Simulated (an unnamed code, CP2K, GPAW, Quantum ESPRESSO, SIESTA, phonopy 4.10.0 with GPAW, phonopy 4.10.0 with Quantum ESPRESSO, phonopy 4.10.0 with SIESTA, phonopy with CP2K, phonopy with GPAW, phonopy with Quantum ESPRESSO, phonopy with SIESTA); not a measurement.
**TaBi (Pm-3m): zone-centre modes from displaced atoms**

Aim: the zone-centre modes of TaBi (Pm-3m) from the forces on displaced atoms, in more than one program.

Method: DFT LDA, scalar-relativistic, plane waves, JTH PAW pseudopotentials (first level), in Quantum ESPRESSO 7.5.

Report form: the programs' logs are mostly left out.

The structure was built from a prototype and need not be the compound's stable phase.

## (1) The starting structure

Symmetry: Pm-3m, No. 221, cubic system. Conventional cell: a = 3.597 Å, b = 3.597 Å, c = 3.597 Å, α = 90.00°, β = 90.00°, γ = 90.00°. Nearest to Bi lie 8 Ta at 3.12 Å. Nearest to Ta lie 8 Bi at 3.12 Å. Farther neighbours are not listed.

## (2) A first look

A cheap run with smearing and empty bands tells whether the crystal has a gap, which sets the smearing width and the k meshes later on.

This step: DFT LDA, scalar-relativistic, plane waves, PAW; PAW set soft_1 (unnamed code).

input.yaml

```yaml
crystal:
  lattice:
    - [3.5972716, 0.0, 0.0]
    - [0.0, 3.5972716, 0.0]
    - [0.0, 0.0, 3.5972716]
  atoms:
    - { symbol: Bi, position: [0.0, 0.0, 0.0] }
    - { symbol: Ta, position: [0.5, 0.5, 0.5] }
kpoints:
  mp_grid: { grid: [6, 6, 6] }
hamiltonian:
  xc: lda
  pseudopotentials: { kind: paw, paw: { folder: soft_1 }, xc_functional: pbe }
scf:
  occupations: { method: gaussian, width: 0.1 }
output:
  forces: true
  stress: true
  eigenvalues: true
```

Command:

```sh
$ dft run input.yaml --threads 4 --pin off --max-ram 9216MiB --backend cpu --events-out ev --progress --plain --runs-dir out
```

Elapsed: 1.3 s, on 4 threads of AMD EPYC (Zen 3), shared host; peak memory 0.33 GiB.

Numbers from this step:

- pressure: -13.70 GPa
- volume per atom: 23.28 Å³
- gap on the k-mesh: 0 eV

No gap opens on this mesh, so smearing is kept; the start stands at -14 GPa.

## (3) Relaxing the cell, Quantum ESPRESSO LDA

A level has its own equilibrium cell, which is sought here; levels that aren't relaxed below take the first one's cell. Plane waves with JTH PAW potentials: the basis doesn't move with the atoms and converges with the cutoff.

This step: DFT LDA, scalar-relativistic, plane waves, JTH PAW pseudopotentials (Quantum ESPRESSO 7.5).

relax.py

```python
import os
import numpy as np
from ase.io import read, write
from ase.calculators.espresso import Espresso, EspressoProfile
from ase.constraints import FixSymmetry
from ase.optimize import BFGS
from ase.filters import FrechetCellFilter

def calculator(label):
    return Espresso(profile=EspressoProfile(command='mpirun -n 4 pw.x -nk 4', pseudo_dir=os.path.abspath('pseudo')), directory=label,
                    pseudopotentials={'Bi': 'Bi.upf', 'Ta': 'Ta.upf'}, kpts=(12, 12, 12),
                    input_data=dict(ecutwfc=54.0, ecutrho=270.0, occupations='smearing', smearing='fd', degauss=0.00735, conv_thr=1e-10,
                                    mixing_beta=0.7, electron_maxstep=200, tprnfor=True, tstress=True, disk_io='none'))

atoms = read('POSCAR')
atoms.set_constraint(FixSymmetry(atoms, symprec=1e-3))
atoms.calc = calculator('relax')
opt = BFGS(FrechetCellFilter(atoms), trajectory='relax.traj')
if not opt.run(fmax=0.002, steps=80):
    raise RuntimeError('relaxation not converged')
print('cell', atoms.cell.cellpar().round(4), 'volume per atom', round(atoms.get_volume() / len(atoms), 4))
```

POSCAR

```
Bi Ta
 1.0000000000000000
     3.5972716000000000    0.0000000000000000    0.0000000000000000
     0.0000000000000000    3.5972716000000000    0.0000000000000000
     0.0000000000000000    0.0000000000000000    3.5972716000000000
 Bi  Ta 
   1   1
Direct
  0.0000000000000000  0.0000000000000000  0.0000000000000000
  0.4999999999999999  0.4999999999999999  0.4999999999999999
```

Command:

```sh
$ python relax.py
```

The steps of the relaxation:

| step | energy less that of the first step (eV) | volume (Å³) |
| --- | --- | --- |
| 1 | 0.0000 | 46.55 |
| 2 | -0.1568 | 44.51 |
| 3 | -0.2783 | 39.87 |
| 4 | -0.2876 | 40.75 |
| 5 | -0.2875 | 40.66 |

| conventional cell, symmetrised | before | after | change |
| --- | --- | --- | --- |
| a (Å) | 3.597 | 3.439 | -4.4 % |
| b (Å) | 3.597 | 3.439 | -4.4 % |
| c (Å) | 3.597 | 3.439 | -4.4 % |
| volume (Å³/atom) | 23.28 | 20.33 | -12.7 % |

The relaxed structure:

```cif
data_structure
_symmetry_space_group_name_H-M 'P 1'
_symmetry_Int_Tables_number 1
_cell_length_a 3.4386
_cell_length_b 3.4386
_cell_length_c 3.4386
_cell_angle_alpha 90.000
_cell_angle_beta 90.000
_cell_angle_gamma 90.000
_cell_volume 40.66
loop_
_atom_site_label
_atom_site_type_symbol
_atom_site_fract_x
_atom_site_fract_y
_atom_site_fract_z
_atom_site_occupancy
Bi1 Bi 0.00000 0.00000 0.00000 1
Ta2 Ta 0.50000 0.50000 0.50000 1
```

Worked out from the results:

```yaml
volume_per_atom: 20.33 Å³
```

The cutoff is raised for this step, since the stress converges more slowly than the forces and a low one would shrink the cell.

## (4) Displaced cells, Quantum ESPRESSO LDA (own cell)

At the zone centre all cells move alike, so single atoms of the unit cell are moved, by 0.02 Å along the few directions that symmetry leaves unlike.

forces.py

```python
import os
import numpy as np
from ase.io import read, write
from ase.calculators.espresso import Espresso, EspressoProfile
from glob import glob

def calculator(label):
    return Espresso(profile=EspressoProfile(command='mpirun -n 4 pw.x -nk 4', pseudo_dir=os.path.abspath('pseudo')), directory=label,
                    pseudopotentials={'Bi': 'Bi.upf', 'Ta': 'Ta.upf'}, kpts=(12, 12, 12),
                    input_data=dict(ecutwfc=40.0, ecutrho=200.0, occupations='smearing', smearing='fd', degauss=0.00735, conv_thr=1e-10,
                                    mixing_beta=0.7, electron_maxstep=200, tprnfor=True, tstress=False, disk_io='none'))

forces = []
for name in sorted(glob('POSCAR-*')):
    atoms = read(name, format='vasp')
    atoms.calc = calculator(name.replace('POSCAR', 'disp'))
    forces.append(atoms.get_forces())
    print(name, 'energy', round(atoms.get_potential_energy(), 6), 'eV  largest force', round(float(abs(forces[-1]).max()), 5), 'eV/A', flush=True)
np.save('forces.npy', np.array(forces))
```

POSCAR

```
Bi Ta
 1.0000000000000000
     3.4385707999999995    0.0000000000000000    0.0000000000000000
     0.0000000000000000    3.4385707999999995    0.0000000000000000
     0.0000000000000000    0.0000000000000000    3.4385707999999995
 Bi  Ta 
   1   1
Direct
  0.0000000000000000  0.0000000000000000  0.0000000000000000
  0.5000000000000000  0.5000000000000000  0.5000000000000000
```

displace.py

```python
import phonopy
from phonopy.interface.calculator import read_crystal_structure, write_supercells_with_displacements

cell, info = read_crystal_structure('POSCAR', interface_mode='vasp')
ph = phonopy.Phonopy(cell, supercell_matrix=[1, 1, 1], primitive_matrix='P')
ph.generate_displacements(distance=0.02)
write_supercells_with_displacements('vasp', ph.supercell, ph.supercells_with_displacements)
ph.save('phonopy_disp.yaml')
print(len(ph.supercells_with_displacements), 'displaced supercells of', len(ph.supercell), 'atoms')
```

Command:

```sh
$ python displace.py
$ python forces.py
```

The largest force component is 0.13 eV/Å. The forces are taken at 40 Ry, well under the cutoff of the relaxation, so they carry a larger basis error.

## (5) From forces to phonons, Quantum ESPRESSO LDA (own cell)

Forces over shifts give the constants, symmetry fills in the rest, and the drift of the forces is removed so that the acoustic modes vanish at Γ.

phonons.py

```python
import numpy as np
import phonopy

ph = phonopy.load('phonopy_disp.yaml', produce_fc=False, is_nac=False)
f = np.load('forces.npy')
ph.forces = f - f.mean(axis=1, keepdims=True)
ph.produce_force_constants()
ph.symmetrize_force_constants()
ph.run_qpoints([[0, 0, 0]])
print('THz', np.round(ph.qpoints.frequencies[0], 3))
ph.set_irreps([0, 0, 0], degeneracy_tolerance=0.05)
ph.show_irreps()
```

Command:

```sh
$ python phonons.py
```

Worked out from the results:

```yaml
highest_optical_zone_centre_mode_no_lo_to_term: 137.3 cm⁻¹
lowest_optical_zone_centre_mode: 137.3 cm⁻¹
```

No LO-TO term; unit eigenvectors of the mass-weighted matrix. The modes at Γ (shares of kinetic energy by element, %):

| mode | frequency (cm⁻¹) | symmetry | Bi % | Ta % |
| --- | --- | --- | --- | --- |
| 1 | 0.0 | T1u | 54 | 46 |
| 2 | 0.0 | T1u | 54 | 46 |
| 3 | 0.0 | T1u | 54 | 46 |
| 4 | 137.3 | T1u | 46 | 54 |
| 5 | 137.3 | T1u | 46 | 54 |
| 6 | 137.3 | T1u | 46 | 54 |

Displacements in mode 4 (137.3 cm⁻¹), the largest set to 1:
```
Bi1  0.00  0.00 -0.87
Ta2  0.00  0.00  1.00
```

The lowest optical mode at Γ lies at 137 cm⁻¹.

## (6) The level's own cell, GPAW LDA

A level has its own equilibrium cell, which is sought here; levels that aren't relaxed below take the first one's cell. Plane waves don't move with the atoms and converge with the cutoff; the PAW setups add fixed atomic parts.

This step: DFT LDA, scalar-relativistic, plane waves, GPAW PAW setups (GPAW 26.7.0).

relax.py

```python
import os
import numpy as np
from ase.io import read, write
from gpaw import GPAW, PW, FermiDirac
from ase.constraints import FixSymmetry
from ase.optimize import BFGS
from ase.filters import FrechetCellFilter

def calculator(label):
    return GPAW(mode=PW(650), xc='LDA', kpts={'size': (12, 12, 12), 'gamma': True}, occupations=FermiDirac(0.1),
                convergence={'forces': 1e-4, 'density': 1e-7}, maxiter=200, txt=label + '.txt')

atoms = read('POSCAR')
atoms.set_constraint(FixSymmetry(atoms, symprec=1e-3))
atoms.calc = calculator('relax')
opt = BFGS(FrechetCellFilter(atoms), trajectory='relax.traj')
if not opt.run(fmax=0.002, steps=80):
    raise RuntimeError('relaxation not converged')
print('cell', atoms.cell.cellpar().round(4), 'volume per atom', round(atoms.get_volume() / len(atoms), 4))
```

POSCAR is that of step 4.

Command:

```sh
$ mpirun -n 4 gpaw python relax.py
```

Little changed from the start: no atom moved by 0.005 Å and no cell edge by 0.1 %.

Its volume is that of the first level within 0.05 %. The cutoff is raised for this step, since the stress converges more slowly than the forces and a low one would shrink the cell.

## (7) Forces on displaced atoms, GPAW LDA (own cell)

forces.py

```python
import os
import numpy as np
from ase.io import read, write
from gpaw import GPAW, PW, FermiDirac
from glob import glob
from ase.parallel import parprint, world

def calculator(label):
    return GPAW(mode=PW(600), xc='LDA', kpts={'size': (12, 12, 12), 'gamma': True}, occupations=FermiDirac(0.1),
                convergence={'forces': 1e-4, 'density': 1e-7}, maxiter=200, txt=label + '.txt')

forces = []
for name in sorted(glob('POSCAR-*')):
    atoms = read(name, format='vasp')
    atoms.calc = calculator(name.replace('POSCAR', 'disp'))
    forces.append(atoms.get_forces())
    parprint(name, 'energy', round(atoms.get_potential_energy(), 6), 'eV  largest force', round(float(abs(forces[-1]).max()), 5), 'eV/A', flush=True)
if world.rank == 0:
    np.save('forces.npy', np.array(forces))
```

POSCAR

```
Bi Ta
 1.0000000000000000
     3.4386278000000008    0.0000000000000000    0.0000000000000000
     0.0000000000000000    3.4386278000000008    0.0000000000000000
     0.0000000000000000    0.0000000000000000    3.4386278000000008
 Bi  Ta 
   1   1
Direct
  0.0000000000000000  0.0000000000000000  0.0000000000000000
  0.5000000000000000  0.5000000000000000  0.5000000000000000
```

displace.py is that of step 4.

Command:

```sh
$ python displace.py
$ mpirun -n 4 gpaw python forces.py
```

Numbers from this step:

```yaml
net_force_left_over_by_displaced_cell: 0, 0 eV/Å
```

The largest force component is 0.13 eV/Å.

## (8) From forces to phonons, GPAW LDA (own cell)

phonons.py is that of step 5.

Command:

```sh
$ python phonons.py
```

Worked out from the results:

| Quantity | Value |
| --- | --- |
| highest optical zone-centre mode (no LO-TO term) | 135.8 cm⁻¹ |
| lowest optical zone-centre mode | 135.8 cm⁻¹ |

No LO-TO term; unit eigenvectors of the mass-weighted matrix. Modes at Γ, with each element's share of the kinetic energy:

| mode | frequency (cm⁻¹) | symmetry | Bi % | Ta % |
| --- | --- | --- | --- | --- |
| 1 | 0.0 | T1u | 54 | 46 |
| 2 | 0.0 | T1u | 54 | 46 |
| 3 | 0.0 | T1u | 54 | 46 |
| 4 | 135.8 | T1u | 46 | 54 |
| 5 | 135.8 | T1u | 46 | 54 |
| 6 | 135.8 | T1u | 46 | 54 |

The highest optical mode goes from 137.3 cm⁻¹ in the first level to 135.8 cm⁻¹ in its own cell, of the same volume.

## (9) Side by side: Quantum ESPRESSO LDA JTH PAW 40 (own cell) and GPAW LDA 600 (own cell)

Modes are matched by rank at each shared wavevector, so modes of unlike symmetry can be paired where their order differs.

Numbers from this step:

```yaml
root_mean_square_difference: 1.43 cm⁻¹
largest_difference: 1.43 cm⁻¹
```

Mode numbers are those of the first run; the acoustic modes at Γ are left out. Frequencies side by side, by row:

| q (reciprocal lattice) | mode | Quantum ESPRESSO LDA JTH PAW 40 (own cell) (cm⁻¹) | GPAW LDA 600 (own cell) (cm⁻¹) |
| --- | --- | --- | --- |
| 0 0 0 | 4 | 137.3 | 135.8 |
| 0 0 0 | 5 | 137.3 | 135.8 |
| 0 0 0 | 6 | 137.3 | 135.8 |

The largest difference on the solved modes is 1.43 cm⁻¹, 1.0 % of the first level's highest frequency.

## (10) The level's own cell, SIESTA LDA TZP

A level has its own equilibrium cell, which is sought here; levels that aren't relaxed below take the first one's cell. Strictly confined atomic orbitals (TZP) keep the basis small; forces then carry an error of the basis and a ripple from the real-space grid.

This step: DFT LDA, numerical atomic orbitals (TZP), PseudoDojo norm-conserving pseudopotentials converted to PSML (SIESTA 5.4.2).

relax.py

```python
import os
import numpy as np
from ase.io import read, write
from ase.units import Rydberg
from ase.calculators.siesta import Siesta
from ase.calculators.siesta.parameters import Species
from ase.constraints import FixSymmetry
from ase.optimize import BFGS
from ase.filters import FrechetCellFilter

def calculator(label):
    return Siesta(label='siesta', directory=label, command='mpirun -n 4 siesta < PREFIX.fdf > PREFIX.out', xc='PW92', basis_set='TZP',
                  energy_shift=0.005 * Rydberg, mesh_cutoff=800 * Rydberg, spin='non-polarized', pseudo_path=os.path.abspath('pseudo'), symlink_pseudos=True,
                  species=[Species(symbol=e, basis_set='TZP', pseudopotential=e + '.psml') for e in ['Bi', 'Ta']],
                  fdf_arguments={'kgrid.MonkhorstPack': ['12 0 0 0.0', '0 12 0 0.0', '0 0 12 0.0'], 'SCF.DM.Tolerance': 1e-6, 'MaxSCFIterations': 200, 'SCF.MustConverge': True,
                                 'ElectronicTemperature': '0.1 eV', 'SCF.Mixer.Weight': 0.2, 'SCF.Mixer.History': 8, 'Diag.ParallelOverK': True,
                                 'Grid.CellSampling': ['0.5 0.5 0.0', '0.5 0.0 0.5', '0.0 0.5 0.5']})

atoms = read('POSCAR')
atoms.set_constraint(FixSymmetry(atoms, symprec=1e-3))
atoms.calc = calculator('relax')
opt = BFGS(FrechetCellFilter(atoms), trajectory='relax.traj')
if not opt.run(fmax=0.002, steps=80):
    raise RuntimeError('relaxation not converged')
print('cell', atoms.cell.cellpar().round(4), 'volume per atom', round(atoms.get_volume() / len(atoms), 4))
```

POSCAR

```
Bi Ta
 1.0000000000000000
     3.4385707999999995    0.0000000000000000    0.0000000000000000
     0.0000000000000000    3.4385707999999995    0.0000000000000000
     0.0000000000000000    0.0000000000000000    3.4385707999999995
 Bi  Ta 
   1   1
Direct
  0.0000000000000000  0.0000000000000000  0.0000000000000000
  0.5000000000000000  0.5000000000000000  0.5000000000000000
```

Command:

```sh
$ python relax.py
```

Relaxation path:

| step | energy less that of the first step (eV) | volume (Å³) |
| --- | --- | --- |
| 1 | 0.0000 | 40.66 |
| 2 | -0.0027 | 40.91 |
| 3 | -0.0040 | 41.23 |

| conventional cell, symmetrised | before | after | change |
| --- | --- | --- | --- |
| a (Å) | 3.439 | 3.455 | +0.5 % |
| b (Å) | 3.439 | 3.455 | +0.5 % |
| c (Å) | 3.439 | 3.455 | +0.5 % |
| volume (Å³/atom) | 20.33 | 20.62 | +1.4 % |

The relaxed structure:

```
Bi Ta
1.0
     3.45476    0.00000    0.00000
     0.00000    3.45476    0.00000
     0.00000    0.00000    3.45476
Bi Ta
1 1
Direct
  0.00000 0.00000 0.00000
  0.50000 0.50000 0.50000
```

Numbers from this step:

| Quantity | Value |
| --- | --- |
| volume per atom | 20.62 Å³ |

Its volume is 1.4 % above that of the first level.

## (11) Forces on displaced atoms, SIESTA LDA TZP (own cell)

forces.py

```python
import os
import numpy as np
from ase.io import read, write
from ase.units import Rydberg
from ase.calculators.siesta import Siesta
from ase.calculators.siesta.parameters import Species
from glob import glob

def calculator(label):
    return Siesta(label='siesta', directory=label, command='mpirun -n 4 siesta < PREFIX.fdf > PREFIX.out', xc='PW92', basis_set='TZP',
                  energy_shift=0.005 * Rydberg, mesh_cutoff=800 * Rydberg, spin='non-polarized', pseudo_path=os.path.abspath('pseudo'), symlink_pseudos=True,
                  species=[Species(symbol=e, basis_set='TZP', pseudopotential=e + '.psml') for e in ['Bi', 'Ta']],
                  fdf_arguments={'kgrid.MonkhorstPack': ['12 0 0 0.0', '0 12 0 0.0', '0 0 12 0.0'], 'SCF.DM.Tolerance': 1e-6, 'MaxSCFIterations': 200, 'SCF.MustConverge': True,
                                 'ElectronicTemperature': '0.1 eV', 'SCF.Mixer.Weight': 0.2, 'SCF.Mixer.History': 8, 'Diag.ParallelOverK': True,
                                 'Grid.CellSampling': ['0.5 0.5 0.0', '0.5 0.0 0.5', '0.0 0.5 0.5']})

forces = []
for name in sorted(glob('POSCAR-*')):
    atoms = read(name, format='vasp')
    atoms.calc = calculator(name.replace('POSCAR', 'disp'))
    forces.append(atoms.get_forces())
    print(name, 'energy', round(atoms.get_potential_energy(), 6), 'eV  largest force', round(float(abs(forces[-1]).max()), 5), 'eV/A', flush=True)
np.save('forces.npy', np.array(forces))
```

POSCAR

```
Bi Ta
 1.0000000000000000
     3.4547620000000010    0.0000000000000000    0.0000000000000000
     0.0000000000000000    3.4547620000000010    0.0000000000000000
     0.0000000000000000    0.0000000000000000    3.4547620000000010
 Bi  Ta 
   1   1
Direct
  0.0000000000000000  0.0000000000000000  0.0000000000000000
  0.5000000000000000  0.5000000000000000  0.5000000000000000
```

displace.py is that of step 7.

Command:

```sh
$ python displace.py
$ python forces.py
```

Numbers from this step:

| Quantity | Value |
| --- | --- |
| net force left over, by displaced cell | 3.00e-5, 2.00e-5 eV/Å |

The largest force component is 0.14 eV/Å.

## (12) Force constants by phonopy, SIESTA LDA TZP (own cell)

phonons.py is that of step 8.

Command:

```sh
$ python phonons.py
```

Worked out from the results:

| Item | Value |
| --- | --- |
| highest optical zone-centre mode (no LO-TO term) | 137.9 cm⁻¹ |
| lowest optical zone-centre mode | 137.9 cm⁻¹ |

No LO-TO term; unit eigenvectors of the mass-weighted matrix. Modes at Γ, with each element's share of the kinetic energy:

| mode | frequency (cm⁻¹) | symmetry | Bi % | Ta % |
| --- | --- | --- | --- | --- |
| 1 | 0.0 | T1u | 54 | 46 |
| 2 | 0.0 | T1u | 54 | 46 |
| 3 | 0.0 | T1u | 54 | 46 |
| 4 | 137.9 | T1u | 46 | 54 |
| 5 | 137.9 | T1u | 46 | 54 |
| 6 | 137.9 | T1u | 46 | 54 |

The highest optical mode goes from 137.3 cm⁻¹ in the first level to 137.9 cm⁻¹, in a cell 1.4 % larger.

## (13) The two compared: Quantum ESPRESSO LDA JTH PAW 40 (own cell) and SIESTA LDA TZP (own cell)

Modes are paired by rank here, not by symmetry.

Worked out from the results:

```yaml
root_mean_square_difference: 0.6 cm⁻¹
largest_difference: 0.6 cm⁻¹
```

Mode numbers are those of the first run; the acoustic modes at Γ are left out. Frequencies side by side, by row:

| q (reciprocal lattice) | mode | Quantum ESPRESSO LDA JTH PAW 40 (own cell) (cm⁻¹) | SIESTA LDA TZP (own cell) (cm⁻¹) |
| --- | --- | --- | --- |
| 0 0 0 | 4 | 137.3 | 137.9 |
| 0 0 0 | 5 | 137.3 | 137.9 |
| 0 0 0 | 6 | 137.3 | 137.9 |

The largest difference on the solved modes is 0.60 cm⁻¹, 0.44 % of the first level's highest frequency.

(Continued in part 2 of 2.)

[Host names and launcher messages were left out of these logs when they were recorded.]

[Logs are printed without paths, hosts, clocks, repeated set-up lines and the standing remarks that a program may print on its own settings, such as how far it seeks lower states.]

[Hosts, paths, dates, database ids (printed as entryN), source tags and the programs' standing remarks are cut or masked in the printed files.]
